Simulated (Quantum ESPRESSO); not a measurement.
# Carriers in GeCl2 (invented, CdI2 type), part 3 of 7

How do electrons and holes move in GeCl2 (invented, CdI2 type)? Find the band edges, their curvature and the transport coefficients against doping.

Quantum ESPRESSO 7.5; DFT PBEsol, scalar-relativistic, plane waves, GBRV ultrasoft pseudopotentials.

So far, gap on the ground-state mesh (eV): step 2 (a first look on a coarse mesh) 2.37; step 3 (relaxing the structure) 2.34. The relaxed cell has a = 3.851, c = 6.237 Å (conventional setting).

## (4) Ground state

The self-consistent density of the unstrained cell, on which its band runs build.

Input file scf.in:

```
&CONTROL
  calculation = 'scf'
  prefix      = 'x'
  outdir      = './tmp'
  pseudo_dir  = './pseudo'
  tprnfor     = .true.
  tstress     = .true.
/
&SYSTEM
  ibrav       = 0
  nat         = 3
  ntyp        = 2
  ecutwfc     = 45.0
  ecutrho     = 270.0
  occupations = 'fixed'
  nbnd        = 16
/
&ELECTRONS
  conv_thr         = 1.0d-12
  mixing_beta      = 0.7
  electron_maxstep = 100
/
ATOMIC_SPECIES
 Ge     72.6300  Ge.upf
 Cl     35.4500  Cl.upf
CELL_PARAMETERS angstrom
     3.851353676    0.000000000    0.000000000
    -1.925676838    3.335370122    0.000000000
     0.000000000    0.000000000    6.236632778
ATOMIC_POSITIONS crystal
 Ge     0.000000000   0.000000000   0.000000000
 Cl     0.333333333   0.666666667   0.235286238
 Cl     0.666666667   0.333333333   0.764713762
K_POINTS automatic
 9 9 4 0 0 0
```

Started as:

```bash
$ OMP_NUM_THREADS=1 mpirun -n 4 pw.x -nk 4 -in scf.in > scf.out
```

The log of the run:

```text
[banner, memory and clock lines left out]
Program PWSCF v.7.5

     Message from routine setup:
     using ibrav=0 with symmetry is DISCOURAGED, use correct ibrav instead

     G-vector sticks info

     bravais-lattice index     =            0
     lattice parameter (alat)  =       7.2780  a.u.
     unit-cell volume          =     540.6351 (a.u.)^3
     number of atoms/cell      =            3
     number of atomic types    =            2
     number of electrons       =        28.00
     number of Kohn-Sham states=           16
     kinetic-energy cutoff     =      45.0000  Ry
     charge density cutoff     =     270.0000  Ry
     scf convergence threshold =      1.0E-12
     mixing beta               =       0.7000
     number of iterations used =            8  plain     mixing
     Exchange-correlation= SLA  PW   PSX  PSC
                           (   1   4  10   8   0   0   0)

     celldm(1)=   7.278004  celldm(2)=   0.000000  celldm(3)=   0.000000
     celldm(4)=   0.000000  celldm(5)=   0.000000  celldm(6)=   0.000000

     crystal axes: (cart. coord. in units of alat)
               a(1) = (   1.000000   0.000000   0.000000 )
               a(2) = (  -0.500000   0.866025   0.000000 )
               a(3) = (   0.000000   0.000000   1.619335 )

     reciprocal axes: (cart. coord. in units 2 pi/alat)
               b(1) = (  1.000000  0.577350 -0.000000 )
               b(2) = (  0.000000  1.154701  0.000000 )
               b(3) = (  0.000000 -0.000000  0.617537 )

     PseudoPot. # 1 for Ge read from file:
     ./pseudo/Ge.upf
     Pseudo is Ultrasoft + core correction, Zval = 14.0
     Using radial grid of  873 points,  6 beta functions with:
                l(1) =   0
                l(2) =   0
                l(3) =   1
                l(4) =   1
                l(5) =   2
                l(6) =   2
     Q(r) pseudized with  8 coefficients,  rinner =    1.400   1.400   1.400
                                                       1.400   1.400

     PseudoPot. # 2 for Cl read from file:
     ./pseudo/Cl.upf
     Pseudo is Ultrasoft + core correction, Zval =  7.0
     Using radial grid of  909 points,  6 beta functions with:
                l(1) =   0
                l(2) =   0
                l(3) =   1
                l(4) =   1
                l(5) =   2
                l(6) =   2
     Q(r) pseudized with  8 coefficients,  rinner =    1.300   1.300   1.300
                                                       1.300   1.300

     atomic species   valence    mass     pseudopotential
     Ge               14.00    72.63000     Ge( 1.00)
     Cl                7.00    35.45000     Cl( 1.00)

     12 Sym. Ops., with inversion, found

   Cartesian axes

     site n.     atom                  positions (alat units)
         1        Ge     tau(   1) = (   0.0000000   0.0000000   0.0000000  )
         2        Cl     tau(   2) = (  -0.0000000   0.5773503   0.3810073  )
         3        Cl     tau(   3) = (   0.5000000   0.2886751   1.2383280  )

     number of k points=    43
                       cart. coord. in units 2pi/alat
        k(    1) = (   0.0000000   0.0000000   0.0000000), wk =   0.0061728
        k(    2) = (   0.0000000   0.0000000   0.1543843), wk =   0.0123457
        k(    3) = (   0.0000000   0.0000000  -0.3087687), wk =   0.0061728
        k(    4) = (   0.0000000   0.1283001   0.0000000), wk =   0.0370370
        k(    5) = (   0.0000000   0.1283001   0.1543843), wk =   0.0370370
        k(    6) = (   0.0000000   0.1283001  -0.3087687), wk =   0.0370370
        k(    7) = (   0.0000000   0.2566001   0.0000000), wk =   0.0370370
        k(    8) = (   0.0000000   0.2566001   0.1543843), wk =   0.0370370
        k(    9) = (   0.0000000   0.2566001  -0.3087687), wk =   0.0370370
        k(   10) = (   0.0000000   0.3849002   0.0000000), wk =   0.0370370
        k(   11) = (   0.0000000   0.3849002   0.1543843), wk =   0.0370370
        k(   12) = (   0.0000000   0.3849002  -0.3087687), wk =   0.0370370
        k(   13) = (   0.0000000   0.5132002   0.0000000), wk =   0.0370370
        k(   14) = (   0.0000000   0.5132002   0.1543843), wk =   0.0370370
        k(   15) = (   0.0000000   0.5132002  -0.3087687), wk =   0.0370370
        k(   16) = (   0.1111111   0.1924501   0.0000000), wk =   0.0370370
[...]
k(   36) = (   0.3333333   0.5773503  -0.3087687), wk =   0.0123457
        k(   37) = (   0.0000000   0.1283001  -0.1543843), wk =   0.0370370
        k(   38) = (   0.0000000   0.2566001  -0.1543843), wk =   0.0370370
        k(   39) = (   0.0000000   0.3849002  -0.1543843), wk =   0.0370370
        k(   40) = (   0.0000000   0.5132002  -0.1543843), wk =   0.0370370
        k(   41) = (  -0.1111111   0.3207501  -0.1543843), wk =   0.0740741
        k(   42) = (  -0.1111111   0.4490502  -0.1543843), wk =   0.0740741
        k(   43) = (  -0.2222222   0.5132002  -0.1543843), wk =   0.0740741

     Dense  grid:    40411 G-vectors     FFT dimensions: (  40,  40,  64)

     Smooth grid:    21951 G-vectors     FFT dimensions: (  32,  32,  54)

     Initial potential from superposition of free atoms

     starting charge      27.9992, renormalised to      28.0000

     negative rho (up, down):  3.053E-02 0.000E+00
     Starting wfcs are   17 randomized atomic wfcs

     per-process dynamical memory:    57.3 Mb

     Self-consistent Calculation

     iteration #  1     ecut=    45.00 Ry     beta= 0.70
     Davidson diagonalization with overlap
     ethr =  1.00E-02,  avg # of iterations =  2.0

     Threshold (ethr) on eigenvalues was too large:
     Diagonalizing with lowered threshold

     Davidson diagonalization with overlap
     ethr =  3.57E-04,  avg # of iterations =  2.0

     negative rho (up, down):  3.115E-02 0.000E+00

     total energy              =    -279.72474285 Ry
     estimated scf accuracy    <       0.08741771 Ry

     iteration #  2     ecut=    45.00 Ry     beta= 0.70
     Davidson diagonalization with overlap
     ethr =  3.12E-04,  avg # of iterations =  3.1

     negative rho (up, down):  3.035E-02 0.000E+00

     total energy              =    -279.74365542 Ry
     estimated scf accuracy    <       0.09426358 Ry

     iteration #  3     ecut=    45.00 Ry     beta= 0.70
     Davidson diagonalization with overlap
     ethr =  3.12E-04,  avg # of iterations =  2.1

     negative rho (up, down):  3.001E-02 0.000E+00

     total energy              =    -279.76336018 Ry
     estimated scf accuracy    <       0.00072178 Ry

     iteration #  4     ecut=    45.00 Ry     beta= 0.70
     Davidson diagonalization with overlap
[...]
negative rho (up, down):  2.997E-02 0.000E+00

     total energy              =    -279.76359986 Ry
     estimated scf accuracy    <       0.00000001 Ry

     iteration #  9     ecut=    45.00 Ry     beta= 0.70
     Davidson diagonalization with overlap
     ethr =  5.25E-11,  avg # of iterations =  2.0

     negative rho (up, down):  2.997E-02 0.000E+00

     total energy              =    -279.76359986 Ry
     estimated scf accuracy    <          1.8E-09 Ry

     iteration # 10     ecut=    45.00 Ry     beta= 0.70
     Davidson diagonalization with overlap
     ethr =  6.49E-12,  avg # of iterations =  2.8

     negative rho (up, down):  2.997E-02 0.000E+00

     total energy              =    -279.76359986 Ry
     estimated scf accuracy    <          8.8E-12 Ry

     iteration # 11     ecut=    45.00 Ry     beta= 0.70
     Davidson diagonalization with overlap
     ethr =  1.00E-13,  avg # of iterations =  4.5

     negative rho (up, down):  2.997E-02 0.000E+00

     total energy              =    -279.76359986 Ry
     estimated scf accuracy    <          5.6E-12 Ry

     iteration # 12     ecut=    45.00 Ry     beta= 0.70
     Davidson diagonalization with overlap
     ethr =  1.00E-13,  avg # of iterations =  1.0

     negative rho (up, down):  2.997E-02 0.000E+00

     End of self-consistent calculation

          k = 0.0000 0.0000 0.0000 (  2767 PWs)   bands (ev):

   -21.0884 -21.0884 -21.0875 -21.0821 -21.0821 -12.1838 -11.3783  -3.8820
     0.7950   0.7950   0.8369   0.8369   1.1898   1.7660   5.3290   6.7864

          k = 0.0000 0.0000 0.1544 (  2761 PWs)   bands (ev):

   -21.0884 -21.0884 -21.0874 -21.0821 -21.0821 -12.1493 -11.4262  -3.7975
     0.7262   0.7694   0.7694   0.8675   0.8675   2.1994   5.2600   6.7489

          k = 0.0000 0.0000-0.3088 (  2786 PWs)   bands (ev):

   -21.0884 -21.0884 -21.0874 -21.0821 -21.0821 -12.1099 -11.4789  -3.7084
     0.4318   0.7548   0.7548   0.8872   0.8872   2.4632   5.1873   6.7122

          k = 0.0000 0.1283 0.0000 (  2769 PWs)   bands (ev):

   -21.0894 -21.0880 -21.0869 -21.0823 -21.0817 -12.1180 -11.3516  -3.9187
     0.1244   0.5112   0.6056   0.9843   1.1744   2.2567   5.6961   6.5823

          k = 0.0000 0.1283 0.1544 (  2757 PWs)   bands (ev):

   -21.0894 -21.0880 -21.0868 -21.0823 -21.0817 -12.0846 -11.3969  -3.8557
     0.2270   0.5394   0.5483   0.8912   0.9418   2.4314   5.6661   6.6608

          k = 0.0000 0.1283-0.3088 (  2762 PWs)   bands (ev):

   -21.0894 -21.0880 -21.0869 -21.0823 -21.0817 -12.0463 -11.4471  -3.7856
     0.2219   0.5195   0.5431   0.7111   0.9531   2.5869   5.5856   6.7563

          k = 0.0000 0.2566 0.0000 (  2747 PWs)   bands (ev):

   -21.0920 -21.0873 -21.0857 -21.0824 -21.0803 -11.9374 -11.2882  -4.0671
    -0.6621   0.0827   0.1570   1.0120   1.1068   2.6026   6.0083   6.9043

          k = 0.0000 0.2566 0.1544 (  2752 PWs)   bands (ev):

   -21.0920 -21.0873 -21.0857 -21.0824 -21.0803 -11.9078 -11.3257  -4.0562
    -0.4826   0.0994   0.1985   0.8443   0.9535   2.5136   6.2074   7.0600

          k = 0.0000 0.2566-0.3088 (  2738 PWs)   bands (ev):

[...]
k = 0.0000 0.3849 0.0000 (  2760 PWs)   bands (ev):

[...]
k = 0.0000 0.3849 0.1544 (  2759 PWs)   bands (ev):

[...]
k = 0.0000 0.3849-0.3088 (  2748 PWs)   bands (ev):

[...]
k = 0.0000 0.5132 0.0000 (  2746 PWs)   bands (ev):

[...]
k = 0.0000 0.5132 0.1544 (  2756 PWs)   bands (ev):

[...]
k = 0.0000 0.5132-0.3088 (  2754 PWs)   bands (ev):

[...]
k = 0.1111 0.1925 0.0000 (  2755 PWs)   bands (ev):

[...]
k = 0.1111 0.1925 0.1544 (  2754 PWs)   bands (ev):

[...]
k = 0.1111 0.1925-0.3088 (  2746 PWs)   bands (ev):

[...]
k = 0.1111 0.3208 0.0000 (  2757 PWs)   bands (ev):

[...]
k = 0.1111 0.3208 0.1544 (  2755 PWs)   bands (ev):

[...]
k = 0.1111 0.3208-0.3088 (  2748 PWs)   bands (ev):

[...]
k = 0.1111 0.4491 0.0000 (  2756 PWs)   bands (ev):

[...]
k = 0.1111 0.4491 0.1544 (  2756 PWs)   bands (ev):

[...]
k = 0.1111 0.4491-0.3088 (  2762 PWs)   bands (ev):

[...]
k = 0.1111 0.5774 0.0000 (  2762 PWs)   bands (ev):

[...]
k = 0.1111 0.5774 0.1544 (  2755 PWs)   bands (ev):

[...]
k = 0.1111 0.5774-0.3088 (  2770 PWs)   bands (ev):

[...]
k = 0.2222 0.3849 0.0000 (  2762 PWs)   bands (ev):

[...]
k = 0.2222 0.3849 0.1544 (  2755 PWs)   bands (ev):

[...]
k = 0.2222 0.3849-0.3088 (  2758 PWs)   bands (ev):

[...]
k = 0.2222 0.5132 0.0000 (  2760 PWs)   bands (ev):

[...]
k = 0.2222 0.5132 0.1544 (  2761 PWs)   bands (ev):

[...]
k = 0.2222 0.5132-0.3088 (  2752 PWs)   bands (ev):

[...]
k = 0.3333 0.5774 0.0000 (  2778 PWs)   bands (ev):

[...]
k = 0.3333 0.5774 0.1544 (  2754 PWs)   bands (ev):

[...]
k = 0.3333 0.5774-0.3088 (  2754 PWs)   bands (ev):

[...]
k = 0.0000 0.1283-0.1544 (  2757 PWs)   bands (ev):

[...]
k = 0.0000 0.2566-0.1544 (  2752 PWs)   bands (ev):

[...]
k = 0.0000 0.3849-0.1544 (  2759 PWs)   bands (ev):

[...]
k = 0.0000 0.5132-0.1544 (  2756 PWs)   bands (ev):

   -21.0971 -21.0871 -21.0856 -21.0805 -21.0765 -11.4709 -11.2522  -4.5797
    -1.6065  -0.2770  -0.1373   0.8709   0.8920   2.2213   6.2385   7.5305

          k =-0.1111 0.3208-0.1544 (  2755 PWs)   bands (ev):

   -21.0934 -21.0877 -21.0849 -21.0824 -21.0789 -11.7554 -11.2784  -4.2133
    -1.0288  -0.3334   0.1650   0.7560   1.0294   2.6802   6.3019   7.0927

          k =-0.1111 0.4491-0.1544 (  2756 PWs)   bands (ev):

   -21.0957 -21.0878 -21.0849 -21.0812 -21.0774 -11.5315 -11.2422  -4.4891
    -1.4604  -0.4578  -0.1549   0.7261   0.9731   2.5134   6.4257   7.4549

          k =-0.2222 0.5132-0.1544 (  2761 PWs)   bands (ev):

   -21.0945 -21.0897 -21.0834 -21.0810 -21.0781 -11.3874 -11.2410  -4.6094
    -1.3732  -0.9347  -0.4176   0.6225   0.9067   2.6602   6.9881   7.4538

     highest occupied, lowest unoccupied level (ev):     2.8450    5.1873

!    total energy              =    -279.76359986 Ry
     estimated scf accuracy    <          6.0E-13 Ry

     The total energy is the sum of the following terms:
     one-electron contribution =    -196.82023405 Ry
     hartree contribution      =     115.01949519 Ry
     xc contribution           =     -76.16451878 Ry
     ewald contribution        =    -121.79834222 Ry

     convergence has been achieved in  12 iterations

     negative rho (up, down):  2.997E-02 0.000E+00

     Forces acting on atoms (cartesian axes, Ry/au):

     atom    1 type  1   force =     0.00000000    0.00000000    0.00000000
     atom    2 type  2   force =     0.00000000    0.00000000    0.00001732
     atom    3 type  2   force =     0.00000000    0.00000000   -0.00001732

     Total force =     0.000024     Total SCF correction =     0.000002

     Computing stress (Cartesian axis) and pressure

     negative rho (up, down):  2.997E-02 0.000E+00
          total   stress  (Ry/bohr**3)                   (kbar)     P=       -0.41
  -0.00000298  -0.00000000   0.00000000           -0.44       -0.00        0.00
  -0.00000000  -0.00000298   0.00000000           -0.00       -0.44        0.00
   0.00000000   0.00000000  -0.00000247            0.00        0.00       -0.36

     XML data file, charge density, pseudopotentials, collected wavefunctions
```

Elapsed: 10 s, on 4 MPI ranks of Arm Neoverse V2, shared host; peak memory 0.1 GiB.

At this level the gap is 2.34 eV on the k-mesh of the self-consistent run, which can miss the band edges.

(Part 3 of 7 ends here.)

[Launcher and loader lines and one remark on files are left out of these logs.]

[Logs are printed without paths, hosts, clocks, repeated set-up lines and the standing remarks that a program may print on its own settings, such as how far it seeks lower states.]

[Hosts, paths, dates, database ids (printed as entryN), source tags and the programs' standing remarks are cut or masked in the printed files.]
